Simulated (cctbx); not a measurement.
## Accept or mend?

Cell a = 5.7900 Å, b = 5.7900 Å, c = 4.8060 Å, α = 90.00°, β = 90.00°, γ = 90.00°; space group I4/mcm (no. 140).

Simulated single-crystal data (cctbx): synchrotron X-rays, λ = 0.7749 Å, to d = 0.6 Å, 50 % of the full sphere, strongest reflection 20000 counts, noise from counting, a 3 % proportional error and a noise floor of 8 counts (s.d.); no absorption.

An anisotropic refinement with weights 1/σ² prints:

```text
Rint 0.026, 117 unique reflections to 0.60 A
cycle     R1     wR2    GooF  max shift (A)
   1  0.0353  0.0952   4.561   0.00010
   2  0.0184  0.0528   2.528   0.00000
final R1 0.0184 wR2 0.0528 GooF 2.528  parameters 6  data/parameter 19.5
atom        x        y        z      Ueq    occ   su(xyz)  su(Uiso or U11)
Mn1    0.00000  0.00000  0.75000   0.0089  1.000  0.00000  0.0002
V1     0.16814  0.33186  0.50000   0.0107  1.000  0.00010  0.0002
difference map: max 0.99 min -0.92 rms 0.20
Q1    0.0000  0.0000  0.1782    8    1.02  0.35 A from Mn1
Q2    0.0000  0.0000  0.0000    4    0.67  1.20 A from Mn1
Q3    0.9925  0.3719  0.0000   16    0.46  0.96 A from V1
Q4    0.0000  0.5000  0.0845    8    0.45  1.44 A from V1
Q5    0.1265  0.2720  0.0000   16    0.41  1.33 A from V1
Q6    0.1978  0.3022  0.3393   16    0.40  0.81 A from V1
```

**Question.** Can this result stand? If not, what is the likely fault?

Mend it. The fault: wrong element: V1 is Ti. Against the right model at the same level, R1 goes from 0.0083 to 0.0184 and GooF from 0.99 to 2.53. V1 has 1 electron too many and its U swells to shed them, as expected (near an absorption edge f′ can widen the mismatch well beyond the difference in Z).

The compound is Ti2Mn. The right model at the same level gives:

```text
Rint 0.026, 117 unique reflections to 0.60 A
cycle     R1     wR2    GooF  max shift (A)
   1  0.0236  0.0645   3.088   0.00036
   2  0.0083  0.0207   0.990   0.00000
final R1 0.0083 wR2 0.0207 GooF 0.990  parameters 6  data/parameter 19.5
atom        x        y        z      Ueq    occ   su(xyz)  su(Uiso or U11)
Mn1    0.00000  0.00000  0.75000   0.0100  1.000  0.00000  0.0001
Ti1    0.16811  0.33189  0.50000   0.0104  1.000  0.00004  0.0001
difference map: max 0.44 min -0.44 rms 0.11
Q1    0.0000  0.5000  0.0932    8    0.45  1.45 A from Ti1
Q2    0.1299  0.2763  0.0000   16    0.31  1.33 A from Ti1
Q3    0.1312  0.3688  0.1164   16    0.30  1.74 A from Ti1
Q4    0.2007  0.2993  0.3442   16    0.28  0.79 A from Ti1
Q5    0.0000  0.0000  0.0000    4    0.28  1.20 A from Mn1
Q6    0.1168  0.3832  0.5000    8    0.25  0.42 A from Ti1
```

This is a model crystal, built by substitution and not relaxed, with assumed displacement parameters.

Run times and hardware (cctbx, Ti2Mn), all on 1 thread of Arm Neoverse V2, shared host:

| run | wall time |
| --- | --- |
| refinement | 0.45 s |
| refinement (altered settings) | 0.41 s |

[Middle refinement cycles are left out of these outputs.]

[Logs are printed without paths, hosts, clocks, repeated set-up lines and the standing remarks that a program may print on its own settings, such as how far it seeks lower states.]
